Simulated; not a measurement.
## From PBEsol to G0W0: H6PbCBr3N (CH3NH3PbBr3)

Aim: the quasiparticle gap of H6PbCBr3N (CH3NH3PbBr3), starting from PBEsol.

Program: an electronic-structure code. Level of theory: PBEsol, then G0W0 on it, plane waves, PAW. Results are calculated unless marked as measured.

Report form: the programs' logs are mostly left out.

The structure was built from a prototype and need not be the compound's stable phase.

**1. Set-up**

The cell holds 12 atoms: 1 C, 1 N, 6 H, 1 Pb and 3 Br. Cell: a = 5.822 Å, b = 5.940 Å, c = 5.756 Å, α = 90.0°, β = 90.0°, γ = 89.4°.

The structure was relaxed with PBEsol-D3(BJ). The runs that relaxed it are not among those shown. Spin-orbit coupling is left out unless a step names it. The default PAW set here is soft_2. Its files were made with PBE.

**2. Bands along the symmetry lines**

Levels along a band path and on the mesh show where this functional puts the band edges.

This step: DFT, PBEsol, plane waves, PAW.

input.yaml reads:

```yaml
crystal:
  lattice:
    - [5.8217007782, 0.0333224089, 0.001878272]
    - [0.0333224089, 5.9397387748, -0.0024448972]
    - [0.001878272, -0.0024448972, 5.7563862504]
  atoms:
    - { symbol: C, position: [0.904754525, 0.9537580978, 0.9997996185] }
    - { symbol: "N", position: [0.1328530087, 0.0600692973, 0.0002298244] }
    - { symbol: H, position: [0.9287482693, 0.7701697465, 0.9989957668] }
    - { symbol: H, position: [0.2283001502, 1.0147136115, 0.8531324717] }
    - { symbol: H, position: [0.8109783471, 0.0069867529, 0.8432958432] }
    - { symbol: H, position: [0.1238728213, 0.2349113359, 0.0009987833] }
    - { symbol: H, position: [0.8107593714, 0.0059563642, 0.1567481887] }
    - { symbol: H, position: [0.228161022, 1.0138165528, 0.1468863364] }
    - { symbol: Pb, position: [0.4850996231, 0.4903567489, 0.4999852211] }
    - { symbol: Br, position: [0.4195502469, 0.5449258427, 4.9489e-06] }
    - { symbol: Br, position: [0.4408554398, -0.0133764983, 0.4997478357] }
    - { symbol: Br, position: [-0.0240141387, 0.4169056427, 0.4998727218] }
kpoints:
  mp_grid: { grid: [4, 4, 4] }
  band_path:
    path:
      - [[0.0, 0.0, 0.0], [0.5, 0.0, 0.0], [0.5, 0.5, 0.0], [0.0, 0.0, 0.0], [0.5, 0.5, 0.5], [0.5, 0.0, 0.0]]
      - [[0.5, 0.5, 0.0], [0.5, 0.5, 0.5]]
    npoints: 10
hamiltonian:
  xc: pbesol
scf:
  occupations: { method: fermi_dirac, width: 0.02 }
  n_extra_bands: 8
output:
  eigenvalues: true
  write_density: true
  write_potential: true
  elf: true
  volumetric_format: npy
```

Command:

```sh
$ dft run input.yaml --threads 3 --pin off --max-ram 92160MiB --backend cuda --events-out ev --progress --plain --runs-dir out --devices 1 --max-vram 13GiB  # rebuilt from the run's record
```

Run time: 15 s. Hardware: 1 × NVIDIA H100 80GB HBM3 (shared by 6 runs) with 3 threads of AMD EPYC 7R13 (Zen 3), shared host; peak memory 1 GiB.

This step gave:

```
filled bands         : 25
gap                  : 1.995 eV
valence top at       : R
conduction bottom at : k = (0.500, 0.500, 0.450)
least direct gap     : 2.003 eV
```

Over mesh and path the gap is 1.995 eV, from k = (0.500, 0.500, 0.500) to k = (0.500, 0.500, 0.450). The least direct gap found is 2.003 eV, at k = (0.500, 0.500, 0.500). On the 4×4×4 mesh alone the same run gives 2.003 eV, so that mesh misses an edge of PBEsol: 2.003 − 1.995 = +0.008 eV.

Electronic bands along the path, in eV, zero at the top of the highest nominally filled band:

```tsv
point	band 22	band 23	band 24	band 25	band 26	band 27	band 28	band 29
Γ	-1.82	-1.76	-1.56	-1.47	3.78	4.86	5.05	5.31
halfway	-1.82	-1.65	-1.64	-1.40	3.94	4.44	4.93	5.12
X	-1.81	-1.75	-1.55	-0.87	2.96	4.27	4.86	5.17
halfway	-1.86	-1.77	-1.37	-0.79	2.69	3.91	4.74	4.86
M	-1.80	-1.79	-1.22	-0.57	2.44	2.53	4.87	5.25
halfway	-1.81	-1.66	-1.56	-1.29	3.74	4.11	4.55	4.93
Γ	-1.82	-1.76	-1.56	-1.47	3.78	4.86	5.05	5.31
halfway	-1.87	-1.62	-1.44	-1.22	3.51	3.73	4.26	5.06
R	-1.62	-1.28	-1.28	0.00	2.00	2.04	2.32	5.15
halfway	-1.72	-1.56	-1.35	-0.65	2.43	3.57	4.03	5.23
X	-1.81	-1.75	-1.55	-0.87	2.96	4.27	4.86	5.17
jump to M	-1.80	-1.79	-1.22	-0.57	2.44	2.53	4.87	5.25
halfway	-1.66	-1.49	-1.25	-0.41	2.18	2.27	3.77	5.34
R	-1.62	-1.28	-1.28	0.00	2.00	2.04	2.32	5.15
```

Electrostatic potential energy in the ab plane at fractional z = 0.000, with atoms of C and N and H and Br within 0.2 Å of it. With pseudopotentials it is smooth inside the atoms' cores, unlike the true potential.

Ten even steps from '_' (-68 eV) to '@' (8 eV), each cell a mean:
```
**##**%%@@@@@@@@@@@@@@@@%%--____
##@@@@@@@@@@@@@@@@@@@@@@@@**::--
%%@@@@@@@@@@@@@@@@@@@@@@@@%%**++
%%@@@@@@@@@@@@@@@@@@@@@@@@@@++--
@@@@@@@@@@%%####@@@@@@@@@@@@%%##
@@@@@@@@%%++::::++%%@@@@@@@@@@@@
@@@@@@@@##..____::##@@@@@@@@@@@@
@@@@@@@@##..____..##@@@@@@@@@@@@
@@@@@@@@%%++....++%%@@@@@@@@@@@@
@@@@@@@@@@%%####%%@@@@@@@@@@@@@@
@@%%%%@@@@@@@@@@@@@@@@@@@@@@@@@@
@@**==%%@@@@@@@@@@@@@@@@@@@@@@@@
@@++--##@@@@@@@@@@@@@@@@@@@@@@@@
%%++--**%%@@@@@@@@@@@@@@@@@@@@@@
**..__--%%@@@@@@@@@@@@@@@@%%##%%
**::..==%%@@@@@@@@@@@@@@@@**::--
```
Columns run along a (5.8 Å; values clipped at the 3rd and 97th percentile), rows up along b (5.9 Å). Atoms in or near the plane, at fractional coordinates: C at (0.90, 0.95), N at (0.13, 0.06), H at (0.93, 0.77), H at (0.12, 0.23), Br at (0.42, 0.54).

ELF in the ab plane at fractional z = 0.000, with atoms of C and N and H and Br within 0.2 Å of it. It is the smooth field of the valence electrons, not physical close to the nuclei.

Values in units of 1e-1, 16 rows by 16 columns, each cell a mean:
```
 7.1  7.1  6.3  6.5  5.0  2.0  0.3  0.0  0.0  0.1  0.7  2.9  5.2  4.2  0.6  2.0
 6.1  3.4  2.7  2.5  1.4  0.4  0.3  0.4  0.4  0.1  0.3  1.5  3.6  5.2  6.0  7.0
 8.5  3.0  0.5  0.3  0.5  1.3  2.8  3.8  3.0  1.0  0.2  0.6  3.6  7.9  9.6  9.8
 9.5  3.7  0.4  1.0  3.6  6.2  7.4  7.6  6.9  4.5  1.1  0.3  3.3  8.9  9.9 10.0
 8.1  1.8  0.7  4.1  7.5  8.6  8.8  8.8  8.5  7.5  3.9  0.6  1.4  7.2  9.8  9.9
 2.8  0.4  2.2  6.8  8.6  8.5  6.4  6.3  8.6  8.5  6.6  2.1  0.3  2.3  6.6  7.0
 0.2  0.6  4.0  7.8  8.8  6.0  0.7  0.6  6.5  8.8  7.7  4.0  0.6  0.2  0.7  0.8
 0.1  0.9  4.6  7.8  8.8  5.9  0.5  0.4  6.2  8.8  7.8  5.0  1.2  0.1  0.1  0.1
 0.1  0.5  2.7  6.5  8.5  8.5  6.3  6.1  8.5  8.6  7.3  4.4  1.1  0.1  0.0  0.0
 0.3  0.8  1.0  2.8  6.4  8.4  8.7  8.7  8.5  7.8  6.1  2.9  0.5  0.1  0.0  0.0
 3.5  6.3  5.2  2.2  2.2  5.2  7.3  7.7  7.2  6.0  3.4  0.9  0.1  0.0  0.0  0.4
 7.2  9.7  9.7  6.7  1.7  1.1  2.9  4.5  4.2  2.5  0.7  0.1  0.1  0.1  0.1  1.0
 6.9  9.6  9.8  8.4  3.4  0.5  0.3  0.8  0.8  0.3  0.1  0.2  0.6  0.8  0.5  1.3
 6.4  8.1  7.9  7.1  4.4  1.3  0.2  0.1  0.1  0.0  0.2  1.2  2.7  3.2  2.3  2.5
 7.8  4.9  1.7  5.1  5.8  2.8  0.5  0.1  0.0  0.1  0.8  2.8  5.2  6.1  5.0  5.2
 9.0  6.6  3.4  6.5  6.6  3.4  0.7  0.0  0.0  0.1  1.1  3.6  6.3  6.6  3.7  4.8
```
Columns run along a (5.8 Å), rows up along b (5.9 Å). Atoms in or near the plane, at fractional coordinates: C at (0.90, 0.95), N at (0.13, 0.06), H at (0.93, 0.77), H at (0.12, 0.23), Br at (0.42, 0.54).

**3. G0W0 on the 4×4×4 mesh**

G0W0 replaces the xc potential by a self-energy built once from the orbitals of the start. Levels are corrected in the window of bands that the input names, at points of the mesh.

This step: G0W0 on PBEsol, plane waves, PAW.

input.yaml: that of step 2 with these lines changed.

```diff
@@ -20,7 +20,2 @@
   mp_grid: { grid: [4, 4, 4] }
-  band_path:
-    path:
-      - [[0.0, 0.0, 0.0], [0.5, 0.0, 0.0], [0.5, 0.5, 0.0], [0.0, 0.0, 0.0], [0.5, 0.5, 0.5], [0.5, 0.0, 0.0]]
-      - [[0.5, 0.5, 0.0], [0.5, 0.5, 0.5]]
-    npoints: 10
 hamiltonian:
@@ -28,9 +23,8 @@
 scf:
-  occupations: { method: fermi_dirac, width: 0.02 }
-  n_extra_bands: 8
-output:
-  eigenvalues: true
-  write_density: true
-  write_potential: true
-  elf: true
-  volumetric_format: npy
+  occupations: { method: fixed }
+gw:
+  n_empty_bands: 830
+  ecut_chi: 150.0
+  qp_bands: [v4, c4]
+  qp_kpoints: band_edges
+  screening: { model: contour_deformation }
```

It took 3.7 min on 1 × NVIDIA H100 80GB HBM3 (shared by 6 runs) with 3 threads; peak memory 7 GiB.

Numbers from this step:

```yaml
bands_summed: 855
rpa_eps_infinity_on_this_mesh_eigenvalues: 4.862, 4.937, 5.101
plane_waves_in_the_screening_matrix: 821
q_points_in_the_mesh: 64
g0w0_gap_over_the_corrected_points: 3.146 eV
k_of_the_valence_top: -0.5, -0.5, -0.5
k_of_the_conduction_bottom: -0.5, -0.5, -0.5
starting_gap_on_the_mesh: 2.003 eV
z_at_the_valence_top: 0.7756
z_at_the_conduction_bottom: 0.7929
least_direct_g0w0_gap_over_the_corrected_points: 3.146 eV
```

Over 20 of 36 irreducible mesh points the G0W0 gap is 3.146 eV, direct, at k = (-0.500, -0.500, -0.500). The PBEsol gap of this run on the mesh is 2.003 eV. The two states that bound the G0W0 gap lie that far apart at the start, so the correction of the gap is 3.146 − 2.003 = +1.143 eV.

Labels follow the order of the start: v1 is the top filled band, c1 the lowest empty one; levels that stay degenerate share a row, the window can cut a multiplet, doubted levels are not marked in this list, bands outside the window were not corrected, and the list may be a part of the corrected levels. The levels before and after the correction (eV, zero at the valence-band top of each column):

```tsv
	conduction bottom	valence top
Kohn-Sham	2.00	0.00
G0W0	3.15	0.00
```

```tsv
	level	occupation	energy (eV)
Kohn-Sham	(-0.5 -0.5 -0.5) v4	2	-1.624
Kohn-Sham	(-0.5 -0.5 -0.5) v3	2	-1.277
Kohn-Sham	(-0.5 -0.5 -0.5) v2	2	-1.275
Kohn-Sham	(-0.5 -0.5 -0.5) v1	2	0.000
Kohn-Sham	(-0.5 -0.5 -0.5) c1	0	2.003
Kohn-Sham	(-0.5 -0.5 -0.5) c2	0	2.038
Kohn-Sham	(-0.5 -0.5 -0.5) c3	0	2.320
Kohn-Sham	(-0.5 -0.5 -0.5) c4	0	5.154
G0W0	(-0.5 -0.5 -0.5) v4	2	-2.091
G0W0	(-0.5 -0.5 -0.5) v3	2	-1.733
G0W0	(-0.5 -0.5 -0.5) v2	2	-1.742
G0W0	(-0.5 -0.5 -0.5) v1	2	0.000
G0W0	(-0.5 -0.5 -0.5) c1	0	3.146
G0W0	(-0.5 -0.5 -0.5) c2	0	3.202
G0W0	(-0.5 -0.5 -0.5) c3	0	3.462
G0W0	(-0.5 -0.5 -0.5) c4	0	6.505
```

The parts of the quasiparticle energy for the two states that bound the G0W0 gap, in eV on the run's own scale (QP = start + Σx + Σc − Vxc, with Σc at the quasiparticle energy):

```tsv
edge	k	band	start	Σx	Σc	Vxc	Z	QP
valence top	(-0.500, -0.500, -0.500)	25	2.720	−18.555	0.645	−17.171	0.776	1.981
conduction bottom	(-0.500, -0.500, -0.500)	26	4.723	−8.678	−3.353	−12.436	0.793	5.127
```

**4. Spin-orbit coupling**

This run has two-component orbitals with spin-orbit coupling.

This step: DFT, PBEsol with spin-orbit coupling, plane waves, PAW.

input.yaml: that of step 3 with these lines changed.

```diff
@@ -20,2 +20,10 @@
   mp_grid: { grid: [4, 4, 4] }
+  band_path:
+    path:
+      - [0.0, 0.0, 0.0]
+      - [0.5, 0.0, 0.0]
+      - [0.5, 0.5, 0.0]
+      - [0.5, 0.5, 0.5]
+      - [0.5, 0.5, 0.45]
+    npoints: 1
 hamiltonian:
@@ -24,7 +32,11 @@
   occupations: { method: fixed }
-gw:
-  n_empty_bands: 830
-  ecut_chi: 150.0
-  qp_bands: [v4, c4]
-  qp_kpoints: band_edges
-  screening: { model: contour_deformation }
+  n_extra_bands: 16
+magnetization:
+  noncollinear: true
+  spin_orbit: true
+output:
+  eigenvalues: true
+  write_density: true
+  write_potential: true
+  elf: true
+  volumetric_format: npy
```

Wall time 8.9 s (1 × NVIDIA H100 80GB HBM3 (shared by 6 runs) with 3 threads); peak memory 1.3 GiB.

This step gave:

- gap: 0.8787 eV
- valence top at: k = (0.500, 0.500, 0.450)
- conduction bottom at: k = (0.500, 0.500, 0.450)
- least direct gap: 0.8787 eV

Over mesh and listed points the gap is 0.879 eV, direct, at k = (0.500, 0.500, 0.450). On the 4×4×4 mesh alone the same run gives 1.003 eV, so that mesh misses an edge of PBEsol+SOC: 1.003 − 0.879 = +0.124 eV. PBEsol+SOC against PBEsol: 0.879 − 1.995 = −1.116 eV. Mesh, set of files and cutoff are the same, but the valence top lies at another k point, so this need not be the shift of one pair of states. The spin-orbit run sees mesh and listed points alone, so its gap is an upper bound: the coupling can move an edge off these points, the more so as this crystal has no centre of inversion, and the change over the zone, its sign included where it is small, is not known.

**5. The runs together**

Each gap is the least one over the points named; times are wall times on shared hosts, not benchmarks. A G0W0 time includes the run's own self-consistent start. Runs with listed points see these and the mesh alone, so an edge that moves elsewhere is missed. Symmetry makes (0.500, 0.500, 0.500) and (-0.500, -0.500, -0.500) one point.

```tsv
level	mesh	files, cutoff	bands summed, screening	points	gap (eV)	valence top	conduction bottom	least direct gap (eV)	time
PBEsol	4×4×4	soft_2 PAW, 420 eV	-	mesh and path	1.995	(0.500, 0.500, 0.500)	(0.500, 0.500, 0.450)	2.003	15 s
PBEsol+SOC	4×4×4	soft_2 PAW, 420 eV	-	mesh and listed points	0.879	(0.500, 0.500, 0.450)	(0.500, 0.500, 0.450)	0.879	8.9 s
G0W0@PBEsol	4×4×4	soft_2 PAW, 420 eV	855, 150 eV	20 of 36 irreducible mesh points	3.146	(-0.500, -0.500, -0.500)	(-0.500, -0.500, -0.500)	3.146	3.7 min
```

**6. What came out**

| Property | Result |
| --- | --- |
| PBEsol gap over mesh and path | 1.995 eV, from k = (0.500, 0.500, 0.500) to k = (0.500, 0.500, 0.450) |
| G0W0@PBEsol gap over 20 of 36 irreducible mesh points | 3.146 eV, direct, at k = (-0.500, -0.500, -0.500) |
| PBEsol+SOC gap over mesh and listed points | 0.879 eV |
| GW settings | 4×4×4 mesh, 830 empty bands, screening to 150 eV |
| known limits | finite bands, screening cutoff and k mesh; no spin-orbit coupling in G0W0 |

What this shows: Over 20 of 36 irreducible mesh points the G0W0 gap is 3.146 eV, direct, at k = (-0.500, -0.500, -0.500). The PBEsol gap of this run on the mesh is 2.003 eV. The two states that bound the G0W0 gap lie that far apart at the start, so the correction of the gap is 3.146 − 2.003 = +1.143 eV. The valence state moves by 1.981 − 2.720 = −0.739 eV and the conduction state by 5.127 − 4.723 = +0.404 eV, on the run's own scale; how far single levels stand from their limit in bands is not shown. Over mesh and path, PBEsol puts the conduction bottom at k = (0.500, 0.500, 0.450), where no G0W0 correction was computed. The G0W0 gap over the whole zone is therefore not known from this run; at its settings it can only be equal to or under the 3.146 eV found, and no correction is carried over from another point. For the start itself the gap is 1.995 eV over mesh and path and 2.003 eV on the mesh of the G0W0 run. No second run with other bands and screening cutoff is shown, so the distance to the basis limit is not known. PBEsol+SOC against PBEsol: 0.879 − 1.995 = −1.116 eV. Mesh, set of files and cutoff are the same, but the valence top lies at another k point, so this need not be the shift of one pair of states. The spin-orbit run sees mesh and listed points alone, so its gap is an upper bound: the coupling can move an edge off these points, the more so as this crystal has no centre of inversion, and the change over the zone, its sign included where it is small, is not known. What spin-orbit coupling does to the G0W0 levels was not computed, so no sum with the G0W0 gap is formed. The G0W0 runs are scalar-relativistic. No pair of G0W0 runs that differ in the mesh alone is shown (4×4×4 is a supercell whose nearest images lie 23 Å apart), so the error from the mesh is not known here. G0W0 is shown with one set of atomic data (soft_2 PAW), so the error from the files is not known here.

[Paths, hosts, dates, memory and timing lines, banners, echoed tables and standing remarks are left out of the program output.]

[Logs are printed without paths, hosts, clocks, repeated set-up lines and the standing remarks that a program may print on its own settings, such as how far it seeks lower states.]

[Runs of the session that timed out or met a known fault of the program may be left out.]

[Cells called generated may have been cut or substituted from an entry of the Crystallography Open Database or the Materials Project.]

[Hosts, paths, dates, database ids (printed as entryN), source tags and the programs' standing remarks are cut or masked in the printed files.]

[Where an RPA ε∞ is given, it is that of the G0W0 mesh and is not shown converged in it. Names of k-points follow the symmetry that the program found, which can be lower than the space group named. Band edges on a path are those of the sampled points; other points can move an edge, and change direct to indirect where valleys lie close.]

[Hybrid gaps are those of their k-mesh and are not shown converged in it.]
